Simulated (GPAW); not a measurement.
# rock-salt (TiN)₁₋ₓ(TaN)ₓ at x = 1: the N K absorption edge

What does the N K edge look like in rock-salt (TiN)₁₋ₓ(TaN)ₓ at x = 1?

Main program and level: GPAW 26.7.0; X-ray absorption from dipole matrix elements to empty bands, plane-wave PAW LDA, without spin-orbit coupling.

## (1) Set-up

It takes space group Fm-3m (No. 225, cubic). Conventional cell: a = 4.340 Å, b = 4.340 Å, c = 4.340 Å, α = 90.00°, β = 90.00°, γ = 90.00°. Ta has 6 N at 2.17 Å nearest. Nearest to N lie 6 Ta at 2.17 Å. 16-atom rock-salt cell, 8 of 8 Ti sites taken by Ta at random, lattice constants typed for the ends and interpolated (Vegard). Farther neighbours and most contacts between anions are not listed.

As a file:

```cif
data_structure
_symmetry_space_group_name_H-M 'Fm-3m'
_symmetry_Int_Tables_number 225
_cell_length_a 4.3400
_cell_length_b 4.3400
_cell_length_c 4.3400
_cell_angle_alpha 90.000
_cell_angle_beta 90.000
_cell_angle_gamma 90.000
_cell_volume 81.75
loop_
_atom_site_label
_atom_site_type_symbol
_atom_site_symmetry_multiplicity
_atom_site_Wyckoff_symbol
_atom_site_fract_x
_atom_site_fract_y
_atom_site_fract_z
_atom_site_occupancy
Ta1 Ta 4 a 0.00000 0.00000 0.00000 1
N1 N 4 b 0.00000 0.00000 0.50000 1
```

## (2) The field without a hole

The ground state comes first: it tells whether the system has a gap, which decides how the excited electron is treated.

Input file scf.py:

```python
import numpy as np
from ase import Atoms
from ase.parallel import parprint, paropen
from gpaw import GPAW, PW, FermiDirac, Mixer, MixerDif, setup_paths
from gpaw.test import gen
setup_paths.insert(0, '.')
gen('N', name='nch1s', xcname='LDA', corehole=(1, 0, 0), write_xml=True)
from gpaw.mpi import world
world.barrier()

atoms = Atoms('TaNTaNTaNTaNTaNTaNTaNTaN',
    cell=[[0, 4.34, 4.34],
     [4.34, 0, 4.34],
     [4.34, 4.34, 0]],
    scaled_positions=[[0, 0, 0],
     [0.75, 0.25, 0.25],
     [0, 0, 0.5],
     [0.75, 0.25, 0.75],
     [0, 0.5, 0],
     [0.75, 0.75, 0.25],
     [0, 0.5, 0.5],
     [0.75, 0.75, 0.75],
     [0.5, 0, 0],
     [0.25, 0.25, 0.25],
     [0.5, 0, 0.5],
     [0.25, 0.25, 0.75],
     [0.5, 0.5, 0],
     [0.25, 0.75, 0.25],
     [0.5, 0.5, 0.5],
     [0.25, 0.75, 0.75]],
    pbc=True)
atoms.calc = calc = GPAW(legacy_gpaw=True, mode=PW(500, force_complex_dtype=True), xc='LDA', setups={1: 'nch1s'},
    kpts={'size': (5, 5, 5), 'gamma': True}, occupations=FermiDirac(0.05),
    charge=0, mixer=Mixer(0.1, 5, 50), maxiter=150,
    convergence={'density': 0.0001, 'eigenstates': 1e-6}, txt='scf.txt')
energy = atoms.get_potential_energy() + calc.get_reference_energy()
ef = calc.get_fermi_level()
out = dict(energy=energy, fermi=ef, forces=atoms.get_forces().tolist())
parprint(f'all-electron energy {energy:.4f} eV, Fermi level {ef:.4f} eV')
ev = np.array([[calc.get_eigenvalues(k, s) for k in range(len(calc.get_ibz_k_points()))] for s in range(calc.get_number_of_spins())])
out['homo'], out['lumo'], out['counts'] = ev[ev < ef].max(), ev[ev > ef].min(), sorted(set((ev < ef).sum((0, 2)).tolist()))
out['filled'] = (ev[:, 0] < ef).sum(1).tolist()
import json
with paropen('out.json', 'w') as f:
    json.dump(out, f)
```

The run is started by

```bash
OMP_NUM_THREADS=1 mpirun -n 4 gpaw python scf.py
```

Numbers of over 12 decimals in the logs are rounded to 6 here.

Output:

```text
Input parameters:
  convergence: {density: 0.0001,
                eigenstates: 1e-06}
  kpts: {gamma: True,
         size: (5, 5, 5)}
  maxiter: 150
  mixer: {backend: pulay,
          beta: 0.1,
          method: separate,
          nmaxold: 5,
          weight: 50}
  mode: {ecut: 500.0,
         force_complex_dtype: True,
         name: pw}
  occupations: {fixmagmom: False,
                name: fermi-dirac,
                width: 0.05}
  setups: {1: nch1s}

Initialize ...

[... PAW data sets ...]

Reference energy: -3403145.552202  # eV

Spin-paired calculation

[... convergence settings ...]
Symmetries present (total): 8
  [... symmetry matrices ...]

125 k-points: 5 x 5 x 5 Monkhorst-Pack grid
18 k-points in the irreducible part of the Brillouin zone
       k-points in crystal coordinates                weights
   0:     0.00000000    0.00000000    0.00000000          1/125
   1:     0.00000000    0.20000000    0.20000000          2/125
   2:     0.00000000    0.40000000    0.40000000          2/125
   3:     0.20000000   -0.40000000   -0.40000000          4/125
   4:     0.20000000    0.20000000    0.00000000          4/125
   5:     0.20000000    0.20000000    0.20000000          8/125
   6:     0.20000000    0.40000000   -0.40000000          8/125
   7:     0.20000000    0.40000000    0.20000000          8/125
   8:     0.20000000    0.40000000    0.40000000          8/125
   9:     0.40000000   -0.20000000   -0.40000000          8/125
          ...
  17:     0.40000000    0.40000000    0.40000000          8/125

Wave functions: Plane wave expansion
  Cutoff energy: 500.000 eV
  Number of coefficients (min, max): 4111, 4161
  Pulay-stress correction: 0.000000 eV/Ang^3 (de/decut=0.000000)
  Using FFTW library
  Wavefunction extrapolation:
    Improved wavefunction reuse through dual PAW basis

Occupation numbers: Fermi-Dirac:
  width: 0.0500  # eV

Eigensolver
   Davidson(niter=2)

Densities:
  Coarse grid: 32*32*32 grid
  Fine grid: 64*64*64 grid
  Total Charge: 0.000000

Density mixing:
  Method: separate
  Backend: pulay
  Linear mixing parameter: 0.1
  old densities: 5
  Width of damping distribution: 1.1
  Damping of long wavelength oscillations: 50

[... Hamiltonian set-up ...]
Number of atoms: 16
Number of atomic orbitals: 136
Number of bands in calculation: 91
Number of valence electrons: 144
Bands to converge: occupied

... initialized

Initializing position-dependent things.

Density initialized from atomic densities
Creating initial wave functions:
  91 bands from LCAO basis set

                           N
                    N
                      N

               N    Ta    N
              Ta   N
               Ta   N
        Ta    N    Ta

            Ta
              Ta
       Ta

Atomic positions and initial magnetic moments

Positions:
   0 Ta     0.000000    0.000000    0.000000    ( 0.0000,  0.0000,  0.0000)
   1 N      2.170000    4.340000    4.340000    ( 0.0000,  0.0000,  0.0000)
   2 Ta     2.170000    2.170000    0.000000    ( 0.0000,  0.0000,  0.0000)
   3 N      4.340000    6.510000    4.340000    ( 0.0000,  0.0000,  0.0000)
   4 Ta     2.170000    0.000000    2.170000    ( 0.0000,  0.0000,  0.0000)
   5 N      4.340000    4.340000    6.510000    ( 0.0000,  0.0000,  0.0000)
   6 Ta     4.340000    2.170000    2.170000    ( 0.0000,  0.0000,  0.0000)
[...]
13 N      4.340000    2.170000    4.340000    ( 0.0000,  0.0000,  0.0000)
  14 Ta     4.340000    4.340000    4.340000    ( 0.0000,  0.0000,  0.0000)
  15 N      6.510000    4.340000    4.340000    ( 0.0000,  0.0000,  0.0000)

Unit cell:
           periodic     x           y           z      points  spacing
  1. axis:    yes    0.000000    4.340000    4.340000    32     0.1566
  2. axis:    yes    4.340000    0.000000    4.340000    32     0.1566
  3. axis:    yes    4.340000    4.340000    0.000000    32     0.1566

  Lengths:   6.137687   6.137687   6.137687
  Angles:   60.000000  60.000000  60.000000

Effective grid spacing dv^(1/3) = 0.1709

iter:   1  -186.080881
iter:   2  -179.859069   -0.53  -1.02
iter:   3  -173.922119   -0.02  -1.14
iter:   4  -174.249807   -0.80  -1.57
iter:   5  -181.753813   -0.09  -1.62
iter:   6  -174.104538   -0.37  -1.23
iter:   7  -174.373172   -1.51  -2.16
iter:   8  -174.329871   -1.12  -2.02
iter:   9  -174.323082c  -2.19  -2.38
iter:  10  -174.303640c  -3.28  -2.40
iter:  11  -174.296738c  -3.84  -2.54
iter:  12  -174.291399c  -2.27  -2.62
iter:  13  -174.285210c  -3.75  -2.86
iter:  14  -174.284121c  -4.45  -3.26
iter:  15  -174.284084c  -5.27  -3.98
iter:  16  -174.284087c  -6.02c -4.14c

Converged after 16 iterations.

Dipole moment: (-0.000000, 0.000000, 0.000000) |e|*Ang

Energy contributions relative to reference atoms: (reference = -3403145.552202)

Kinetic:       +149.924217
Potential:     -139.874145
External:        +0.000000
XC:            -181.814840
Entropy (-ST):   -0.048762
Local:           -2.494940
SIC:             +0.000000
--------------------------
Free energy:   -174.308468
Extrapolated:  -174.284087

Showing only first 2 kpts
 Kpt  Band  Eigenvalues  Occupancy
  0    70     15.88098    1.26723
  0    71     15.88098    1.26723
  0    72     17.86982    0.00000
  0    73     17.88112    0.00000

  1    70     16.05376    0.10355
  1    71     16.86211    0.00000
  1    72     16.86214    0.00000
  1    73     16.86214    0.00000

Fermi level: 15.90837

No gap
No difference between direct/indirect transitions

Forces in eV/Ang:
  0 Ta    0.00000    0.00000    0.00000
  1 N     0.00000    0.00000    0.00000
  2 Ta   -0.00000    0.00000    0.00000
  3 N    -0.00000    0.00000    0.00000
  4 Ta   -0.00000    0.00000    0.00000
  5 N    -0.00000    0.00000    0.00000
  6 Ta    0.00000   -0.00000    0.00000
[...]
13 N    -0.00000   -0.00000   -0.00000
 14 Ta    0.00000   -0.00000   -0.00000
 15 N     0.00000    0.00000    0.00000
Scalar-relativistic atomic LDA calculation for N (Nitrogen, Z=7)
Core hole in 1s state (1s occupation: 2.0)
300 radial gridpoints.
|------------------------------------------------|
|------------------------------------------------|
[... the atom generator's iteration count ...]

Energy contributions:
-------------------------
Kinetic:      +53.816217
XC:            -6.142385
Potential:   -101.727472
-------------------------
Total:        -54.053639

state      eigenvalue         ekin         rmax
-----------------------------------------------
1s^2.0 :   -14.019608    21.782698        0.149
2s^2.0 :    -0.676924     2.368146        1.016
2p^3.0 :    -0.265967     1.838177        0.965
-----------------------------------------------
(units: Bohr and Hartree)

Generating PAW setup
Kinetic energy of the core from tauc = 43.592016
Cutoffs:
rc(s)=1.140
rc(p)=1.000
rc(d)=1.090
rc(vbar)=1.120
rc(comp)=1.090
rc(nct)=1.140

Kinetic energy of the core states: 43.565395
Charge: 0.0
Core electrons: 2.0
Valence electrons: 5.0
Pseudo-core charge: 0.013034
Shape function alpha=8.417
Pseudo-electron charge 5.012684
state    eigenvalue         norm
--------------------------------
2s(2) :    -0.676924     1.071713
*s    :     0.323076
2p(3) :    -0.265967     0.952074
*p    :     0.734033
*d    :     0.000000
--------------------------------

Diagonalizing with gridspacing h=0.050

state   all-electron     PAW
-------------------------------
2s:      -0.676924    -0.677975
2p:      -0.265967    -0.268121
*d:                    0.048644
*f:                    0.076426
-------------------------------
all-electron energy -3403319.8363 eV, Fermi level 15.9084 eV
```

The job ended after 2.2 min (4 MPI ranks of Intel Xeon at 2.50GHz (Skylake/Cascade Lake), shared host; peak memory 0.35 GiB).

The mesh shows no gap, so the system is treated as a metal and the core electron is put at the Fermi level (neutral cell).

## (3) Cell without a hole, the energy reference

The photon energy needs a difference of total energies, so the cell and mesh of the coming hole run are first run without a hole.

Edit scf.py of step 2 so:

```diff
@@ -32,3 +32,3 @@
 atoms.calc = calc = GPAW(legacy_gpaw=True, mode=PW(500, force_complex_dtype=True), xc='LDA', setups={1: 'nch1s'},
-    kpts={'size': (5, 5, 5), 'gamma': True}, occupations=FermiDirac(0.05),
+    kpts={'size': (5, 5, 5), 'gamma': True}, occupations=FermiDirac(0.1),
     charge=0, mixer=Mixer(0.1, 5, 50), maxiter=150,
```

Output:

```text
Input parameters:
  convergence: {density: 0.0001,
                eigenstates: 1e-06}
  kpts: {gamma: True,
         size: (5, 5, 5)}
  maxiter: 150
  mixer: {backend: pulay,
          beta: 0.1,
          method: separate,
          nmaxold: 5,
          weight: 50}
  mode: {ecut: 500.0,
         force_complex_dtype: True,
         name: pw}
  occupations: {fixmagmom: False,
                name: fermi-dirac,
[...]
2s(2) :    -0.676924     1.071713
*s    :     0.323076
2p(3) :    -0.265967     0.952074
*p    :     0.734033
*d    :     0.000000
--------------------------------

Diagonalizing with gridspacing h=0.050

state   all-electron     PAW
-------------------------------
2s:      -0.676924    -0.677975
2p:      -0.265967    -0.268121
*d:                    0.048644
*f:                    0.076426
-------------------------------
all-electron energy -3403319.8391 eV, Fermi level 15.9063 eV
[key lines of the parts left out:]
Converged after 26 iterations.
Dipole moment: (-0.000000, 0.000000, 0.000000) |e|*Ang
Free energy:   -174.379339
Fermi level: 15.90630
```

Run time: 3 min. Hardware: 4 MPI ranks; peak memory 0.35 GiB.

Reference energy: -3403319.839 eV with the cores included.

(Continued in part 2 of 2.)

[Banner, clock and machine lines of the logs are left out without a mark of their own.]

[Logs are printed without paths, hosts, clocks, repeated set-up lines and the standing remarks that a program may print on its own settings, such as how far it seeks lower states.]

[Hosts, paths, dates, database ids (printed as entryN), source tags and the programs' standing remarks are cut or masked in the printed files.]

[Lists of maxima count a maximum above −3 eV only where it reaches 4 % of the highest in the window and stands out from its surroundings by 2 % of it (1.5 % where it reaches 55 %); shoulders and weaker maxima are passed over, and of the rest the first, up to two pre-edge ones and the few strongest are named.]
